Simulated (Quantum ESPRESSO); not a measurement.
**Band extrema and thermoelectric coefficients of Ga4As3P (ordered alloy, x = 0.25, cubic ordering, run in its primitive cell, cell built by hand)**

Aim: where do the bands of Ga4As3P (ordered alloy, x = 0.25, cubic ordering, run in its primitive cell, cell built by hand) have their extrema, how heavy are electrons and holes, and what Seebeck coefficient follows?

Main program and level: Quantum ESPRESSO 7.5; DFT PBEsol, scalar-relativistic, plane waves, GBRV ultrasoft pseudopotentials.

The structure was built from a prototype and need not be the compound's stable phase.

## (1) The structure

The structure is cubic, space group P-43m (No. 215). Conventional cell: a = 5.603 Å, b = 5.603 Å, c = 5.603 Å, α = 90.00°, β = 90.00°, γ = 90.00°. P has 4 Ga at 2.43 Å nearest. Nearest to As lie 4 Ga at 2.43 Å. Nearest to Ga lie 1 P at 2.43 Å and 3 As at 2.43 Å. Farther neighbours are not listed.

Structure file:

```cif
data_structure
_symmetry_space_group_name_H-M 'P 1'
_symmetry_Int_Tables_number 1
_cell_length_a 5.6025
_cell_length_b 5.6025
_cell_length_c 5.6025
_cell_angle_alpha 90.000
_cell_angle_beta 90.000
_cell_angle_gamma 90.000
_cell_volume 175.85
loop_
_atom_site_label
_atom_site_type_symbol
_atom_site_fract_x
_atom_site_fract_y
_atom_site_fract_z
_atom_site_occupancy
P1 P 0.00000 0.00000 0.00000 1
As2 As 0.00000 0.50000 0.50000 1
As3 As 0.50000 0.00000 0.50000 1
As4 As 0.50000 0.50000 0.00000 1
Ga5 Ga 0.25000 0.25000 0.25000 1
Ga6 Ga 0.25000 0.75000 0.75000 1
Ga7 Ga 0.75000 0.25000 0.75000 1
Ga8 Ga 0.75000 0.75000 0.25000 1
```

## (2) A first look on a coarse mesh

A cheap first run: it tells metal from semiconductor and sets the mesh and the occupations of what follows.

File probe.in:

```
&CONTROL
  calculation = 'scf'
  prefix      = 'x'
  outdir      = './tmp'
  pseudo_dir  = './pseudo'
  tprnfor     = .true.
  tstress     = .true.
  verbosity   = 'high'
/
&SYSTEM
  ibrav       = 0
  nat         = 8
  ntyp        = 3
  ecutwfc     = 45.0
  ecutrho     = 270.0
  occupations = 'smearing'
  smearing    = 'gaussian'
  degauss     = 0.01
/
&ELECTRONS
  conv_thr         = 1.0d-07
  mixing_beta      = 0.7
  electron_maxstep = 100
/
ATOMIC_SPECIES
 P      30.9738  P.upf
 As     74.9216  As.upf
 Ga     69.7230  Ga.upf
CELL_PARAMETERS angstrom
     5.602500000    0.000000000    0.000000000
     0.000000000    5.602500000    0.000000000
     0.000000000    0.000000000    5.602500000
ATOMIC_POSITIONS crystal
 P      0.000000000   0.000000000   0.000000000
 As     0.000000000   0.500000000   0.500000000
 As     0.500000000   0.000000000   0.500000000
 As     0.500000000   0.500000000   0.000000000
 Ga     0.250000000   0.250000000   0.250000000
 Ga     0.250000000   0.750000000   0.750000000
 Ga     0.750000000   0.250000000   0.750000000
 Ga     0.750000000   0.750000000   0.250000000
K_POINTS automatic
 4 4 4 0 0 0
```

Command:

```
$ OMP_NUM_THREADS=1 mpirun -n 4 pw.x -nk 4 -in probe.in > probe.out
```

What it wrote:

```text
Program PWSCF v.7.5

     This program is part of the open-source Quantum ESPRESSO suite
     for quantum simulation of materials; please cite
         "P. Giannozzi et al., J. Phys.:Condens. Matter 21 395502 (2009);
         "P. Giannozzi et al., J. Phys.:Condens. Matter 29 465901 (2017);
         "P. Giannozzi et al., J. Chem. Phys. 152 154105 (2020);
     in publications or presentations arising from this work. More details at

     Message from routine setup:
     using ibrav=0 with symmetry is DISCOURAGED, use correct ibrav instead

     G-vector sticks info
     --------------------
     sticks:   dense  smooth     PW     G-vecs:    dense   smooth      PW
     Sum        2409    1605    473                88951    48489    7521

     Using Slab Decomposition

     bravais-lattice index     =            0
     lattice parameter (alat)  =      10.5872  a.u.
     unit-cell volume          =    1186.7034 (a.u.)^3
     number of atoms/cell      =            8
     number of atomic types    =            3
     number of electrons       =        96.00
     number of Kohn-Sham states=           58
     kinetic-energy cutoff     =      45.0000  Ry
     charge density cutoff     =     270.0000  Ry
     scf convergence threshold =      1.0E-07
     mixing beta               =       0.7000
     number of iterations used =            8  plain     mixing
     Exchange-correlation= SLA  PW   PSX  PSC
                           (   1   4  10   8   0   0   0)

     celldm(1)=  10.587191  celldm(2)=   0.000000  celldm(3)=   0.000000
     celldm(4)=   0.000000  celldm(5)=   0.000000  celldm(6)=   0.000000

     crystal axes: (cart. coord. in units of alat)
               a(1) = (   1.000000   0.000000   0.000000 )
               a(2) = (   0.000000   1.000000   0.000000 )
               a(3) = (   0.000000   0.000000   1.000000 )

     reciprocal axes: (cart. coord. in units 2 pi/alat)
               b(1) = (  1.000000  0.000000  0.000000 )
               b(2) = (  0.000000  1.000000  0.000000 )
               b(3) = (  0.000000  0.000000  1.000000 )

     PseudoPot. # 1 for P  read from file:
     ./pseudo/P.upf
     Pseudo is Ultrasoft + core correction, Zval =  5.0
     Using radial grid of  903 points,  6 beta functions with:
                l(1) =   0
                l(2) =   0
                l(3) =   1
                l(4) =   1
                l(5) =   2
                l(6) =   2
     Q(r) pseudized with  8 coefficients,  rinner =    1.300   1.300   1.300
                                                       1.300   1.300

     PseudoPot. # 2 for As read from file:
     ./pseudo/As.upf
     Pseudo is Ultrasoft + core correction, Zval =  5.0
     Using radial grid of  875 points,  6 beta functions with:
                l(1) =   0
                l(2) =   0
                l(3) =   1
                l(4) =   1
                l(5) =   2
                l(6) =   2
     Q(r) pseudized with  8 coefficients,  rinner =    1.300   1.300   1.300
                                                       1.300   1.300

     PseudoPot. # 3 for Ga read from file:
     ./pseudo/Ga.upf
     Pseudo is Ultrasoft + core correction, Zval = 19.0
     Using radial grid of  871 points,  6 beta functions with:
                l(1) =   0
                l(2) =   0
                l(3) =   1
                l(4) =   1
                l(5) =   2
                l(6) =   2
     Q(r) pseudized with  8 coefficients,  rinner =    1.250   1.250   1.250
                                                       1.250   1.250

     atomic species   valence    mass     pseudopotential
     P                 5.00    30.97380     P ( 1.00)
     As                5.00    74.92160     As( 1.00)
     Ga               19.00    69.72300     Ga( 1.00)

     24 Sym. Ops. (no inversion) found

                                    s                        frac. trans.

      isym =  1     identity

 cryst.   s( 1) = (     1          0          0      )
                  (     0          1          0      )
                  (     0          0          1      )

 cart.    s( 1) = (  1.0000000  0.0000000  0.0000000 )
                  (  0.0000000  1.0000000  0.0000000 )
                  (  0.0000000  0.0000000  1.0000000 )

      isym =  2     180 deg rotation - cart. axis [0,0,1]

 cryst.   s( 2) = (    -1          0          0      )
                  (     0         -1          0      )
                  (     0          0          1      )

 cart.    s( 2) = ( -1.0000000  0.0000000  0.0000000 )
                  (  0.0000000 -1.0000000  0.0000000 )
                  (  0.0000000  0.0000000  1.0000000 )

      isym =  3     180 deg rotation - cart. axis [0,1,0]

 cryst.   s( 3) = (    -1          0          0      )
                  (     0          1          0      )
                  (     0          0         -1      )

 cart.    s( 3) = ( -1.0000000  0.0000000  0.0000000 )
                  (  0.0000000  1.0000000  0.0000000 )
                  (  0.0000000  0.0000000 -1.0000000 )

      isym =  4     180 deg rotation - cart. axis [1,0,0]

 cryst.   s( 4) = (     1          0          0      )
                  (     0         -1          0      )
                  (     0          0         -1      )

 cart.    s( 4) = (  1.0000000  0.0000000  0.0000000 )
                  (  0.0000000 -1.0000000  0.0000000 )
                  (  0.0000000  0.0000000 -1.0000000 )

      isym =  5     120 deg rotation - cart. axis [-1,-1,-1]

 cryst.   s( 5) = (     0          0          1      )
[...]
cart.    s( 5) = (  0.0000000  1.0000000  0.0000000 )
[...]
isym =  6     120 deg rotation - cart. axis [-1,1,1]

 cryst.   s( 6) = (     0          0         -1      )
[...]
cart.    s( 6) = (  0.0000000 -1.0000000  0.0000000 )
[...]
isym =  7     120 deg rotation - cart. axis [1,1,-1]

 cryst.   s( 7) = (     0          0         -1      )
[...]
cart.    s( 7) = (  0.0000000  1.0000000  0.0000000 )
[...]
isym =  8     120 deg rotation - cart. axis [1,-1,1]

 cryst.   s( 8) = (     0          0          1      )
[...]
cart.    s( 8) = (  0.0000000 -1.0000000  0.0000000 )
[...]
isym =  9     120 deg rotation - cart. axis [1,1,1]

 cryst.   s( 9) = (     0          1          0      )
[...]
cart.    s( 9) = (  0.0000000  0.0000000  1.0000000 )
[...]
isym = 10     120 deg rotation - cart. axis [-1,1,-1]

[...]
0.0000   0.0000

          k = 0.0000 0.0000 0.2500 (  6055 PWs)   bands (ev):

   -86.7936 -86.7936 -86.7935 -86.7934 -86.7934 -86.7934 -86.7931 -86.7931
   -86.7859 -86.7858 -86.7856 -86.7856  -7.5370  -7.5318  -7.4914  -7.4318
[...]
11.9803  11.9803

     occupation numbers
[...]
0.0000   0.0000

          k = 0.0000 0.0000-0.5000 (  6062 PWs)   bands (ev):

[...]
12.7481  12.8674

     occupation numbers
[...]
0.0000   0.0000

          k = 0.0000 0.2500 0.2500 (  6066 PWs)   bands (ev):

[...]
11.8820  12.6840

     occupation numbers
[...]
0.0000   0.0000

          k = 0.0000 0.2500-0.5000 (  6042 PWs)   bands (ev):

[...]
12.5340  12.5996

     occupation numbers
[...]
0.0000   0.0000

          k = 0.0000-0.5000-0.5000 (  6088 PWs)   bands (ev):

[...]
12.9624  13.0444

     occupation numbers
[...]
0.0000   0.0000

          k = 0.2500 0.2500 0.2500 (  6052 PWs)   bands (ev):

[...]
12.0409  13.2493

     occupation numbers
[...]
0.0000   0.0000

          k = 0.2500 0.2500-0.5000 (  6022 PWs)   bands (ev):

[...]
12.7985  12.8833

     occupation numbers
[...]
0.0000   0.0000

          k = 0.2500-0.5000-0.5000 (  6032 PWs)   bands (ev):

[...]
12.2888  12.2904

     occupation numbers
[...]
0.0000   0.0000

          k =-0.5000-0.5000-0.5000 (  6008 PWs)   bands (ev):

[...]
8.3544   8.3544   8.3544   8.4035  11.8076  11.8076  11.8077  11.8592
    11.8597  11.9798

     occupation numbers
     1.0000   1.0000   1.0000   1.0000   1.0000   1.0000   1.0000   1.0000
     1.0000   1.0000   1.0000   1.0000   1.0000   1.0000   1.0000   1.0000
     1.0000   1.0000   1.0000   1.0000   1.0000   1.0000   1.0000   1.0000
     1.0000   1.0000   1.0000   1.0000   1.0000   1.0000   1.0000   1.0000
     1.0000   1.0000   1.0000   1.0000   1.0000   1.0000   1.0000   1.0000
     1.0000   1.0000   1.0000   1.0000   1.0000   1.0000   1.0000   1.0000
     0.0000   0.0000   0.0000   0.0000   0.0000   0.0000   0.0000   0.0000
     0.0000   0.0000

     the Fermi energy is     7.6713 ev

!    total energy              =   -1795.58611128 Ry
     estimated scf accuracy    <       0.00000007 Ry
     smearing contrib. (-TS)   =      -0.00000011 Ry
     internal energy E=F+TS    =   -1795.58611117 Ry

     The total energy is F=E-TS. E is the sum of the following terms:
     one-electron contribution =   -1617.94929433 Ry
     hartree contribution      =     840.40650578 Ry
     xc contribution           =    -291.83571376 Ry
     ewald contribution        =    -726.20760886 Ry

     convergence has been achieved in  10 iterations

     Forces acting on atoms (cartesian axes, Ry/au):

     atom    1 type  1   force =     0.00000000    0.00000000    0.00000000
     atom    2 type  2   force =     0.00000000    0.00000000    0.00000000
     atom    3 type  2   force =     0.00000000    0.00000000    0.00000000
     atom    4 type  2   force =     0.00000000    0.00000000    0.00000000
     atom    5 type  3   force =    -0.01372904   -0.01372904   -0.01372904
     atom    6 type  3   force =    -0.01372904    0.01372904    0.01372904
     atom    7 type  3   force =     0.01372904   -0.01372904    0.01372904
     atom    8 type  3   force =     0.01372904    0.01372904   -0.01372904
     The non-local contrib.  to forces
     atom    1 type  1   force =     0.00000000    0.00000000    0.00000000
     atom    2 type  2   force =     0.00000000    0.00000000    0.00000000
     atom    3 type  2   force =     0.00000000    0.00000000    0.00000000
     atom    4 type  2   force =     0.00000000    0.00000000    0.00000000
     atom    5 type  3   force =    -0.00338457   -0.00338457   -0.00338457
     atom    6 type  3   force =    -0.00338457    0.00338457    0.00338457
     atom    7 type  3   force =     0.00338457   -0.00338457    0.00338457
     atom    8 type  3   force =     0.00338457    0.00338457   -0.00338457
     The ionic contribution  to forces
[...]
The local contribution  to forces
[...]
The core correction contribution to forces
[...]
The Hubbard contrib.    to forces
[...]
The SCF correction term to forces
     atom    1 type  1   force =    -0.00000000   -0.00000000    0.00000000
     atom    2 type  2   force =    -0.00000000   -0.00000000    0.00000000
     atom    3 type  2   force =    -0.00000000    0.00000000   -0.00000000
     atom    4 type  2   force =    -0.00000000    0.00000000   -0.00000000
     atom    5 type  3   force =    -0.00003707   -0.00003707   -0.00003707
     atom    6 type  3   force =    -0.00003707    0.00003707    0.00003707
     atom    7 type  3   force =     0.00003707   -0.00003707    0.00003707
     atom    8 type  3   force =     0.00003707    0.00003707   -0.00003707

     Total force =     0.047559     Total SCF correction =     0.000128

     Computing stress (Cartesian axis) and pressure

          total   stress  (Ry/bohr**3)                   (kbar)     P=       -3.52
  -0.00002396   0.00000000   0.00000000           -3.52        0.00        0.00
   0.00000000  -0.00002396   0.00000000            0.00       -3.52        0.00
   0.00000000   0.00000000  -0.00002396            0.00        0.00       -3.52

     kinetic stress (kbar)   9038.05      0.00      0.00
                                0.00   9038.05      0.00
                                0.00      0.00   9038.05

     local   stress (kbar)  -8854.62      0.00     -0.00
                                0.00  -8854.62      0.00
                               -0.00      0.00  -8854.62

     nonloc. stress (kbar)   2552.47      0.00      0.00
                                0.00   2552.47      0.00
                                0.00      0.00   2552.47

     hartree stress (kbar)  34725.91     -0.00     -0.00
                               -0.00  34725.91     -0.00
                               -0.00     -0.00  34725.91

     exc-cor stress (kbar)   7086.35      0.00     -0.00
                                0.00   7086.35     -0.00
                               -0.00     -0.00   7086.35

     corecor stress (kbar) -14544.52      0.00      0.00
                                0.00 -14544.52      0.00
                                0.00      0.00 -14544.52

     ewald   stress (kbar) -30007.17      0.00      0.00
                                0.00 -30007.17      0.00
                                0.00      0.00 -30007.17

     hubbard stress (kbar)      0.00      0.00      0.00
                                0.00      0.00      0.00
                                0.00      0.00      0.00

     DFT-D   stress (kbar)      0.00      0.00      0.00
[...]
XDM     stress (kbar)      0.00      0.00      0.00
[...]
dft-nl  stress (kbar)      0.00      0.00      0.00
                                0.00      0.00      0.00
                                0.00      0.00      0.00

     TS-vdW  stress (kbar)      0.00      0.00      0.00
                                0.00      0.00      0.00
                                0.00      0.00      0.00

     MDB     stress (kbar)      0.00      0.00      0.00
                                0.00      0.00      0.00
                                0.00      0.00      0.00

     3D-RISM stress (kbar)      0.00      0.00      0.00
                                0.00      0.00      0.00
                                0.00      0.00      0.00

     Writing all to output data dir ./tmp/x.save/ :
     XML data file, charge density, pseudopotentials, collected wavefunctions

   JOB DONE.
```

Run time: 59 s. Hardware: 4 MPI ranks of Arm Neoverse N1, shared host; peak memory 0.21 GiB; 3.9 min of CPU time.

This step gave:

| Item | Value |
| --- | --- |
| free energy | -24430.1936 eV |
| energy per atom | -3053.7742 eV |
| volume per atom | 21.98 Å³ |
| pressure | -0.3520 GPa |
| gap on the ground-state mesh | 0.7646 eV |

Force by atom:

```
atom  x (eV/Å)  y (eV/Å)  z (eV/Å)   size
  P1     0.000     0.000     0.000  0.000
 As2     0.000     0.000     0.000  0.000
 As3     0.000     0.000     0.000  0.000
 As4     0.000     0.000     0.000  0.000
 Ga5    -0.353    -0.353    -0.353  0.611
 Ga6    -0.353     0.353     0.353  0.611
 Ga7     0.353    -0.353     0.353  0.611
 Ga8     0.353     0.353    -0.353  0.611
```

The cell starts near rest (-0.4 GPa), and the mesh shows a gap of 0.76 eV.

(Part 1 of 7 ends here.)

[Launcher and loader lines and one remark on files are left out of these logs.]

[Logs are printed without paths, hosts, clocks, repeated set-up lines and the standing remarks that a program may print on its own settings, such as how far it seeks lower states.]

[Hosts, paths, dates, database ids (printed as entryN), source tags and the programs' standing remarks are cut or masked in the printed files.]
